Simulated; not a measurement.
# Sc on Pd(100): change of the work function

Wanted: Δφ(θ) for Sc/Pd(100), starting from the hollow site.

Main program and level: unnamed code; plane-wave DFT, PBE, built-in PAW.

**1. The structure**

The cell holds 4 atoms: 4 Pd. Cell: a = 2.751 Å, b = 2.751 Å, c = 23.835 Å, α = 90.0°, β = 90.0°, γ = 90.0°. Vacuum lies along c.

**2. The clean slab**

The bare slab comes first, as the zero from which every change is counted. The two lowest layers are held at bulk places and the upper ones relax. The dipole correction removes the false field that a one-sided slab makes across the periodic vacuum, so each face gets a flat vacuum level of its own.

File input.yaml:

```yaml
crystal:
  lattice:
    - [2.7506453788, 0.0, 0.0]
    - [0.0, 2.7506453788, 0.0]
    - [0.0, 0.0, 23.835]
  atoms:
    - { symbol: Pd, position: [0.5, 0.5, 0.3775959723] }
    - { symbol: Pd, position: [0.0, 0.0, 0.4591986574] }
    - { symbol: Pd, position: [0.5, 0.5, 0.5408013426] }
    - { symbol: Pd, position: [0.0, 0.0, 0.6224040277] }
kpoints:
  mp_grid: { grid: [11, 11, 1] }
hamiltonian:
  xc: pbe
scf:
  occupations: { method: fermi_dirac, width: 0.1 }
  convergence: { dr2_threshold: 1.0e-08 }
efield:
  axis: 3
  dipole_correction: true
  ramp_position: 0.97
  ramp_width: 0.06
relax:
  f_tol: 0.02
  max_steps: 60
  constraints: [{ sites: [0, 1] }]
output:
  write_potential: true
  write_density: true
  volumetric_format: npy
```

Launch:

```bash
> dft run input.yaml --threads 4 --pin off --max-ram 12288MiB --backend cpu --events-out ev --progress --plain --runs-dir out
```

Numbers of over 12 decimals in the logs are rounded to 6 here.

Output:

```text
Engine: dft, aarch64-unknown-linux-gnu
Pseudopotentials: kind: paw
Pseudopotential: Pd, paw, valence charge 18, recommended cutoff 420 eV (normal), Pd.paw
Functional definition: PBE
  parameter kappa = 0.804
  parameter beta = 0.066725
  exchange = pbe_x(kappa = kappa, mu = beta*pi^2/3)
  correlation = pbe_c(beta = beta)
Crystal: 4 atoms, lattice volume = 180.337 Å³
Basis set: ecut = 420 eV, 3579 PW (Γ), exchange–correlation on 40×40×320 points (8 copies of the dense FFT grid, shifted against one another)
Bands: 44, of which v1, the nominal top of the filled ones, is band 36 counted from 1 (35 counted from 0)
Symmetry: 8 space group operations
k-points: 21 of 121
Non-local potential: Pd, projectors of the file, l = 0: 2, l = 1: 2, l = 2: 2, l = 3: 1
PAW form: soft (Blöchl's): semilocal exchange-correlation on the pseudo side does not see the compensation charge
PAW one-centre angular grid: Pd, 590 points (default); XC on 64 Gauss nodes
Initial density: superposition of atomic densities (neutral atoms: chi_scale 0, normalization atom), corrected by the library's trained network
Initial wavefunctions: pseudopotential atomic-orbital guess
Functional: x = pbe(κ = 0.804, μ = 0.219515), c = pbe(β = 0.066725)
SCF iter   1: F=—  HF=-27890.100199 eV  |F-HF|=—  |Δ(HF+E_count)|=         —  Δρ=8.21e-3  dr2=7.83e-1  ethr=1.77e-3  p=0.000 e·Å  D=1.08e-13 V/Å  ΔV_dip=-0.00 eV  dr2_dipole=9.41e-8  V_vac-E_F(+/−)=4.79/4.79 eV  ⟨swp⟩=8.6  Hψ=4200  notcnv=0  defer=8
efield: sawtooth ramp at fractional position 0.9700 (set: `efield.ramp_position`, or a place that a band, a saddle search or an elastic batch's reference lends), width 0.0600; the density the first Hamiltonian is built on has a dipole p = 0.000 e·Å; the dipole correction subtracts the counter field D = 1.08e-13 V/Å, which shifts the + side's vacuum level by -0.00 eV against the − side's; the planar-averaged density in the ramp window peaks in size at 7.1e-6 e/Å³
preconditioner: auto → LDOS  [metal: Δε(μ)=0.013 eV  Ē_g=7.035 eV  σ=0.100 eV  W_gap=0.03  n_scr=28 (ndim 8)  ℏωp=17.5 eV  f_vac=0.617  D(μ)=8.06/eV (n_scr^D=72)  β→1.0]
SCF iter   2: F=—  HF=-27890.084058 eV  |F-HF|=—  |Δ(HF+E_count)|=   1.61e-2  Δρ=7.04e-3  dr2=1.29e-1  ethr=1.09e-3  p=0.000 e·Å  D=1.61e-5 V/Å  ΔV_dip=-0.00 eV  dr2_dipole=1.69e-7  V_vac-E_F(+/−)=5.14/5.14 eV  ⟨swp⟩=2.7  Hψ=1230  notcnv=0  defer=26
SCF iter   3: F=—  HF=-27890.071524 eV  |F-HF|=—  |Δ(HF+E_count)|=   1.25e-2  Δρ=2.89e-3  dr2=7.72e-2  ethr=1.80e-4  p=0.000 e·Å  D=3.33e-6 V/Å  ΔV_dip=-0.00 eV  dr2_dipole=1.22e-8  V_vac-E_F(+/−)=5.03/5.03 eV  ⟨swp⟩=2.2  Hψ=1422  notcnv=0  defer=26
SCF iter   4: F=—  HF=-27890.069106 eV  |F-HF|=—  |Δ(HF+E_count)|=   2.42e-3  Δρ=7.04e-4  dr2=1.47e-3  ethr=1.07e-4  p=0.000 e·Å  D=1.04e-6 V/Å  ΔV_dip=-0.00 eV  dr2_dipole=3.66e-9  V_vac-E_F(+/−)=5.09/5.09 eV  ⟨swp⟩=1.7  Hψ=928  notcnv=0  defer=26
SCF iter   5: F=—  HF=-27890.069467 eV  |F-HF|=—  |Δ(HF+E_count)|=   3.61e-4  Δρ=2.45e-4  dr2=9.01e-5  ethr=2.05e-6  p=0.000 e·Å  D=2.98e-6 V/Å  ΔV_dip=-0.00 eV  dr2_dipole=3.10e-9  V_vac-E_F(+/−)=5.10/5.10 eV  ⟨swp⟩=2.0  Hψ=1383  notcnv=0  defer=26
SCF iter   6: F=—  HF=-27890.069652 eV  |F-HF|=—  |Δ(HF+E_count)|=   1.85e-4  Δρ=4.93e-5  dr2=6.36e-6  ethr=1.25e-7  p=0.000 e·Å  D=2.56e-7 V/Å  ΔV_dip=-0.00 eV  dr2_dipole=1.05e-10  V_vac-E_F(+/−)=5.09/5.09 eV  ⟨swp⟩=2.0  Hψ=1394  notcnv=0  defer=26
SCF iter   7: F=—  HF=-27890.069653 eV  |F-HF|=—  |Δ(HF+E_count)|=   6.59e-7  Δρ=2.18e-5  dr2=1.13e-6  ethr=8.83e-9  p=0.000 e·Å  D=2.07e-7 V/Å  ΔV_dip=-0.00 eV  dr2_dipole=4.90e-12  V_vac-E_F(+/−)=5.09/5.09 eV  ⟨swp⟩=2.8  Hψ=1609  notcnv=0  defer=26
SCF iter   8: F=—  HF=-27890.069653 eV  |F-HF|=—  |Δ(HF+E_count)|=   2.72e-7  Δρ=7.13e-6  dr2=1.40e-7  ethr=1.57e-9  p=0.000 e·Å  D=7.15e-8 V/Å  ΔV_dip=-0.00 eV  dr2_dipole=3.57e-13  V_vac-E_F(+/−)=5.09/5.09 eV  ⟨swp⟩=2.5  Hψ=1586  notcnv=0  defer=26
SCF iter   9: F=—  HF=-27890.069653 eV  |F-HF|=—  |Δ(HF+E_count)|=   1.32e-7  Δρ=2.66e-6  dr2=1.07e-8  ethr=1.94e-10  p=-0.000 e·Å  D=-2.17e-8 V/Å  ΔV_dip=0.00 eV  dr2_dipole=4.96e-13  V_vac-E_F(+/−)=5.09/5.09 eV  ⟨swp⟩=2.1  Hψ=1357  notcnv=0  defer=26
SCF iter  10: F=-27890.069653 eV  HF=-27890.069653 eV  |F-HF|=1.04e-8  |Δ(HF+E_count)|=   7.48e-8  Δρ=6.03e-7  dr2=5.84e-10  ethr=1.39e-11  p=-0.000 e·Å  D=-3.41e-9 V/Å  ΔV_dip=0.00 eV  dr2_dipole=1.19e-13  V_vac-E_F(+/−)=5.09/5.09 eV  ⟨swp⟩=9.1  Hψ=6022  notcnv=0
SCF 1 converged in 10 iterations: F = -27890.069653 eV  dr2 = 5.84e-10
  greatest PAW one-centre occupation: 0.999 electrons in one spin orbital (limit 2), on the Pd atom at site 3 (counted from 0), in its partial waves of l = 0
relax step   1: F+E_penalty+E_count = -27890.06965335 eV  Δ(F+E_penalty+E_count) = +0.000e0 eV  max|allowed force component| = 2.005e-1 eV/Å  Δτ_max = 0.0000 Å  (10 SCF iters, accepted)
Initial density: handed on by an earlier stage of this run
Initial wavefunctions: those handed on with the density
iter 1 solved again at ethr=1.93e-4 eV; its pass at ethr=3.10e-3 eV (dr2=1.39e-1 eV) is discarded
SCF iter   1: F=—  HF=-27890.110763 eV  |F-HF|=—  |Δ(HF+E_count)|=         —  Δρ=8.18e-3  dr2=1.58e-1  ethr=1.93e-4  p=-0.000 e·Å  D=-2.79e-7 V/Å  ΔV_dip=0.00 eV  dr2_dipole=7.53e-3  V_vac-E_F(+/−)=5.12/5.12 eV  ⟨swp⟩=2.0  Hψ=3630  notcnv=0  defer=25
efield: sawtooth ramp at fractional position 0.9700 (set: `efield.ramp_position`, or a place that a band, a saddle search or an elastic batch's reference lends), width 0.0600; the density the first Hamiltonian is built on has a dipole p = -0.000 e·Å; the dipole correction subtracts the counter field D = -2.79e-7 V/Å, which shifts the + side's vacuum level by +0.00 eV against the − side's; the planar-averaged density in the ramp window peaks in size at 2.3e-6 e/Å³
eigensolver tolerance schedule calibrated: the retry pair's looser diagonalisation under-reported the residual by θ = 0.12 (0.10/decade); ethr = c·dr2/N_el runs at the constant in force after the calibration composes with the one it found (an armed cap, an earlier calibration), c = 9.5e-2
preconditioner: auto → LDOS  [metal: Δε(μ)=0.018 eV  Ē_g=7.176 eV  σ=0.100 eV  W_gap=0.05  n_scr=28 (ndim 8)  ℏωp=17.5 eV  f_vac=0.612  D(μ)=8.11/eV (n_scr^D=72)  β→1.0]
SCF iter   2: F=—  HF=-27890.114999 eV  |F-HF|=—  |Δ(HF+E_count)|=   4.24e-3  Δρ=6.17e-3  dr2=1.85e-1  ethr=1.93e-4  p=0.010 e·Å  D=9.68e-3 V/Å  ΔV_dip=-0.23 eV  dr2_dipole=2.68e-2  V_vac-E_F(+/−)=4.87/5.10 eV  ⟨swp⟩=2.6  Hψ=1712  notcnv=0  defer=25
[...]
SCF iter   8: F=—  HF=-27890.081324 eV  |F-HF|=—  |Δ(HF+E_count)|=   1.51e-5  Δρ=2.36e-5  dr2=3.51e-6  ethr=2.11e-8  p=-0.000 e·Å  D=-1.80e-4 V/Å  ΔV_dip=0.00 eV  dr2_dipole=6.78e-8  V_vac-E_F(+/−)=5.11/5.10 eV  ⟨swp⟩=1.6  Hψ=960  notcnv=0  defer=26
SCF iter   9: F=—  HF=-27890.081327 eV  |F-HF|=—  |Δ(HF+E_count)|=   3.82e-6  Δρ=7.43e-6  dr2=2.66e-7  ethr=4.66e-9  p=-0.000 e·Å  D=-1.86e-4 V/Å  ΔV_dip=0.00 eV  dr2_dipole=7.70e-9  V_vac-E_F(+/−)=5.11/5.10 eV  ⟨swp⟩=1.7  Hψ=1059  notcnv=0  defer=26
SCF iter  10: F=—  HF=-27890.081328 eV  |F-HF|=—  |Δ(HF+E_count)|=   2.53e-7  Δρ=2.37e-6  dr2=3.82e-8  ethr=3.52e-10  p=-0.000 e·Å  D=-1.85e-4 V/Å  ΔV_dip=0.00 eV  dr2_dipole=1.97e-9  V_vac-E_F(+/−)=5.11/5.10 eV  ⟨swp⟩=1.9  Hψ=1214  notcnv=0  defer=26
SCF iter  11: F=-27890.081328 eV  HF=-27890.081328 eV  |F-HF|=3.00e-9  |Δ(HF+E_count)|=   2.81e-8  Δρ=1.00e-6  dr2=3.92e-9  ethr=1.33e-11  p=-0.000 e·Å  D=-1.84e-4 V/Å  ΔV_dip=0.00 eV  dr2_dipole=1.41e-11  V_vac-E_F(+/−)=5.11/5.10 eV  ⟨swp⟩=9.3  Hψ=6082  notcnv=0
SCF 2 converged in 11 iterations: F = -27890.081328 eV  dr2 = 3.92e-9
  greatest PAW one-centre occupation: 0.999 electrons in one spin orbital (limit 2), on the Pd atom at site 0 (counted from 0), in its partial waves of l = 0
relax step   2: F+E_penalty+E_count = -27890.08132776 eV  Δ(F+E_penalty+E_count) = -1.167e-2 eV  max|allowed force component| = 6.613e-2 eV/Å  Δτ_max = 0.1300 Å  (11 SCF iters, accepted)
SCF iter   1: F=—  HF=-27890.084827 eV  |F-HF|=—  |Δ(HF+E_count)|=         —  Δρ=2.33e-3  dr2=2.70e-2  ethr=1.35e-4  p=-0.000 e·Å  D=-1.84e-4 V/Å  ΔV_dip=0.00 eV  dr2_dipole=5.22e-3  V_vac-E_F(+/−)=5.10/5.09 eV  ⟨swp⟩=3.2  Hψ=1970  notcnv=0  defer=26
efield: sawtooth ramp at fractional position 0.9700 (set: `efield.ramp_position`, or a place that a band, a saddle search or an elastic batch's reference lends), width 0.0600; the density the first Hamiltonian is built on has a dipole p = -0.000 e·Å; the dipole correction subtracts the counter field D = -1.84e-4 V/Å, which shifts the + side's vacuum level by +0.00 eV against the − side's; the planar-averaged density in the ramp window peaks in size at 9.5e-7 e/Å³
preconditioner: auto → LDOS  [metal: Δε(μ)=0.006 eV  Ē_g=7.143 eV  σ=0.100 eV  W_gap=0.01  n_scr=28 (ndim 8)  ℏωp=17.5 eV  f_vac=0.612  D(μ)=8.11/eV (n_scr^D=72)  β→1.0]
SCF iter   2: F=—  HF=-27890.084505 eV  |F-HF|=—  |Δ(HF+E_count)|=   3.22e-4  Δρ=1.57e-3  dr2=1.23e-2  ethr=3.75e-5  p=-0.002 e·Å  D=-2.28e-3 V/Å  ΔV_dip=0.05 eV  dr2_dipole=1.91e-3  V_vac-E_F(+/−)=5.16/5.10 eV  ⟨swp⟩=2.0  Hψ=1605  notcnv=0  defer=26
SCF iter   3: F=—  HF=-27890.082618 eV  |F-HF|=—  |Δ(HF+E_count)|=   1.89e-3  Δρ=5.35e-4  dr2=1.42e-3  ethr=1.71e-5  p=0.000 e·Å  D=1.73e-4 V/Å  ΔV_dip=-0.00 eV  dr2_dipole=1.44e-4  V_vac-E_F(+/−)=5.10/5.10 eV  ⟨swp⟩=2.0  Hψ=1401  notcnv=0  defer=26
SCF iter   4: F=—  HF=-27890.082462 eV  |F-HF|=—  |Δ(HF+E_count)|=   1.56e-4  Δρ=1.64e-4  dr2=7.29e-5  ethr=1.97e-6  p=-0.000 e·Å  D=-4.63e-5 V/Å  ΔV_dip=0.00 eV  dr2_dipole=8.33e-6  V_vac-E_F(+/−)=5.10/5.10 eV  ⟨swp⟩=2.0  Hψ=1289  notcnv=0  defer=26
SCF iter   5: F=—  HF=-27890.082513 eV  |F-HF|=—  |Δ(HF+E_count)|=   5.10e-5  Δρ=3.43e-5  dr2=8.78e-6  ethr=1.01e-7  p=-0.000 e·Å  D=-1.04e-4 V/Å  ΔV_dip=0.00 eV  dr2_dipole=2.83e-6  V_vac-E_F(+/−)=5.10/5.10 eV  ⟨swp⟩=2.6  Hψ=1489  notcnv=0  defer=26
SCF iter   6: F=—  HF=-27890.082511 eV  |F-HF|=—  |Δ(HF+E_count)|=   2.35e-6  Δρ=1.63e-5  dr2=6.87e-7  ethr=1.22e-8  p=-0.000 e·Å  D=-1.01e-4 V/Å  ΔV_dip=0.00 eV  dr2_dipole=5.16e-8  V_vac-E_F(+/−)=5.10/5.10 eV  ⟨swp⟩=1.5  Hψ=1017  notcnv=0  defer=26
SCF iter   7: F=—  HF=-27890.082511 eV  |F-HF|=—  |Δ(HF+E_count)|=   5.42e-7  Δρ=8.26e-6  dr2=2.47e-7  ethr=9.54e-10  p=-0.000 e·Å  D=-1.19e-4 V/Å  ΔV_dip=0.00 eV  dr2_dipole=1.59e-9  V_vac-E_F(+/−)=5.10/5.10 eV  ⟨swp⟩=1.7  Hψ=1075  notcnv=0  defer=26
SCF iter   8: F=—  HF=-27890.082511 eV  |F-HF|=—  |Δ(HF+E_count)|=   1.20e-8  Δρ=3.59e-6  dr2=7.74e-8  ethr=3.44e-10  p=-0.000 e·Å  D=-1.33e-4 V/Å  ΔV_dip=0.00 eV  dr2_dipole=5.05e-10  V_vac-E_F(+/−)=5.10/5.10 eV  ⟨swp⟩=1.1  Hψ=904  notcnv=0  defer=26
SCF iter   9: F=-27890.082511 eV  HF=-27890.082511 eV  |F-HF|=1.42e-8  |Δ(HF+E_count)|=   2.15e-8  Δρ=1.75e-6  dr2=8.26e-9  ethr=1.39e-11  p=-0.000 e·Å  D=-1.33e-4 V/Å  ΔV_dip=0.00 eV  dr2_dipole=1.51e-11  V_vac-E_F(+/−)=5.10/5.10 eV  ⟨swp⟩=8.2  Hψ=6325  notcnv=0
SCF 3 converged in 9 iterations: F = -27890.082511 eV  dr2 = 8.26e-9
relax step   3: F+E_penalty+E_count = -27890.08251139 eV  Δ(F+E_penalty+E_count) = -1.184e-3 eV  max|allowed force component| = 2.316e-3 eV/Å  Δτ_max = 0.0327 Å  (9 SCF iters, accepted)
NSCF: frozen V_eff on 21 k-points
the band table was solved once a step of the walk had ended and its energy, with any forces and stress, was formed, with the checks that follow a solve (5162 applications of the Hamiltonian). They found nothing against the state; the energy, forces and stress were not computed again (output.eigenvalues in the input reference)
WARN: The input density's exchange-correlation potential varies sharply where the density is thin. Do not read a vacuum level from v_tot or v_xc, or from such a field of the output density. On a cell that repeats whose density bears no net charge and no dipole along the vacuum's axis use v_es (v_loc + v_h of the components); under efield.dipole_correction with no amplitude use v_es + v_field, which holds any external [...]
SCF converged after 9 iterations
Free energy (F): -27890.082511 eV
Harris-Foulkes:  -27890.082511 eV  (|F-HF|=1.42e-8)
Internal energy: -27889.825125 eV  (E = F + TS)
E sigma→0 (E₀):  -27889.953818 eV
Entropy (-TS):   -0.257386 eV (-64.347 meV/atom)
Fermi energy:    3.056890 eV
Dipole field:    D = -0.000128 V/Å  (p = -0.000127 e·Å, saw-weighted, corrected)
Work function:   Φ+ = 5.1043 eV   Φ− = 5.1013 eV
Levels:          The Fermi level and band energies are counted from a zero that moves with the ramp; work functions are not
--- Per-component energies (eV) ---
  E_band       = -1731.108540
  E_kinetic    = 2053.375063
  E_local      = -119246.367240  (includes V_loc(G=0)·N_el)
  E_nonlocal   = 870.754065
  E_hartree    = 58376.764909
  E_xc         = -671.926310
  E_vxc        = -842.552198  (∫ρ·V_xc dr)
  E_paw        = -15002.313891  (= ΣΔE_a)
  E_vpaw       = -1319.837397  (= ΣTr[D̂ρ^β])
  E_aug_tail   = 0.000880  (compensation charges beyond the density's cutoff)
  E_efield     = 0.000000  (sawtooth field / dipole correction)
  E_vefield    = 0.000362  (∫n·V_field dr)
  E_ewald      = 45729.887397
  E_smearing   = -0.257386  (= −TS)
  E_closure    = -0.000000  (closes the sum)
  Σ components = -27890.082511   (vs F -27890.082511, Δ=0.00e0)
--- Forces (eV/Å), atoms counted from 1 ---
  atom   1  Pd    -0.00000000     0.00000000    -0.18792898
  atom   2  Pd     0.00000000     0.00000000     0.18365842
  atom   3  Pd     0.00000000     0.00000000     0.00231618
  atom   4  Pd     0.00000000     0.00000000     0.00198807
  max |Σ_I F_I| component: 3.37e-5 eV/Å
--- Band table (eV; the first three rows and the last of 21) ---
  k-point 0: bands = [... 32 lower, 2.4691, 2.5271, 2.5271, 2.9198, 3.0495, 3.1533, 3.1533, 4.1603, ... 4 higher]
  k-point 1: bands = [... 32 lower, 2.2537, 2.2677, 2.7047, 2.7875, 2.9094, 2.9680, 3.1910, 4.5967, ... 4 higher]
  k-point 2: bands = [... 32 lower, 1.9790, 2.1076, 2.5826, 2.6164, 2.9631, 3.1693, 3.2981, 5.4608, ... 4 higher]
  k-point 20: bands = [... 32 lower, 3.2075, 3.2851, 3.5512, 3.6043, 7.0416, 7.8978, 9.1471, 10.0848, ... 4 higher]
--- Relaxed structure (3 steps of the walk, 3 accepted, 0 SCFs on fresh bases) ---
  F+E_penalty+E_count = -27890.08251139 eV   max|allowed force component| = 2.316e-3 eV/Å
  atoms:
    - { symbol: Pd, position: [0.5, 0.5, 0.377596] }
    - { symbol: Pd, position: [0.0, 0.0, 0.459199] }
    - { symbol: Pd, position: [0.5, 0.5, 0.543317] }
    - { symbol: Pd, position: [0, 0.0, 0.626484] }
```

Wall time 17 s (4 threads of Arm Neoverse V1, shared host); peak memory 0.47 GiB; 60 s of CPU time.

The steps of the relaxation:

| step | energy less that of the first step (eV) | largest force component (eV/Å) |
| --- | --- | --- |
| 1 | 0.0000 | 0.2005 |
| 2 | -0.0117 | 0.0661 |
| 3 | -0.0129 | 0.0023 |

The run keeps the 8 symmetry operations that it works with, so distortions that break them were not tested.

The atoms that moved most (Å):

| atom | dx | dy | dz | length |
| --- | --- | --- | --- | --- |
| Pd4 | 0.000 | 0.000 | 0.097 | 0.097 |
| Pd3 | 0.000 | 0.000 | 0.060 | 0.060 |

Final coordinates:

```xyz
4
Lattice="2.7506 0.0000 0.0000 0.0000 2.7506 0.0000 0.0000 0.0000 23.8350" Properties=species:S:1:pos:R:3
Pd    1.3753    1.3753    9.0000
Pd    0.0000    0.0000   10.9450
Pd    1.3753    1.3753   12.9500
Pd    0.0000    0.0000   14.9323
```

Numbers from this step:

| Quantity | Value |
| --- | --- |
| energy at zero smearing | -27889.9538 eV |
| work function, upper face | 5.104 eV |
| dipole along the normal | -1.27e-4 e·Å |

Running mean over 1.945 Å of the planar mean; the ramp of the sawtooth is left out. The electron's electrostatic potential energy less the Fermi level by z:

| z (Å) | electron's electrostatic potential energy less the Fermi level (eV) |
| --- | --- |
| 3.0 | 5.10 |
| 3.5 | 5.10 |
| 4.0 | 5.10 |
| 4.5 | 5.10 |
| 5.0 | 5.10 |
| 5.5 | 5.09 |
| 6.0 | 5.06 |
| 6.5 | 4.95 |
| 7.0 | 4.54 |
| 7.5 | 2.71 |
| 8.0 | -1.67 |
| 8.5 | -6.20 |
| 9.0 | -8.07 |
| 9.5 | -8.40 |
| 10.0 | -8.46 |
| 10.5 | -8.51 |
| 11.0 | -8.49 |
| 11.5 | -8.20 |
| 12.0 | -8.02 |
| 12.5 | -8.25 |
| 13.0 | -8.43 |
| 13.5 | -8.22 |
| 14.0 | -8.05 |
| 14.5 | -8.14 |
| 15.0 | -7.89 |
| 15.5 | -5.70 |
| 16.0 | -0.965 |
| 16.5 | 3.12 |
| 17.0 | 4.64 |
| 17.5 | 4.98 |
| 18.0 | 5.07 |
| 18.5 | 5.10 |
| 19.0 | 5.10 |
| 19.5 | 5.10 |
| 20.0 | 5.10 |
| 20.5 | 5.10 |

The relaxation took 3 steps and lowered the energy by 0.013 eV; the largest force on the free atoms ends at 0.0023 eV/Å.

The work function of the upper face is 5.10 eV.

(Part 1 of 5 ends here.)

[Logs are printed without paths, hosts, clocks, repeated set-up lines and the standing remarks that a program may print on its own settings, such as how far it seeks lower states.]

[Hosts, paths, dates, database ids (printed as entryN), source tags and the programs' standing remarks are cut or masked in the printed files.]

[Maps of the electrostatic potential energy from the program leave out the sawtooth potential of an applied field or a dipole correction, so their vacuum need not be flat; planar profiles and work functions include it.]
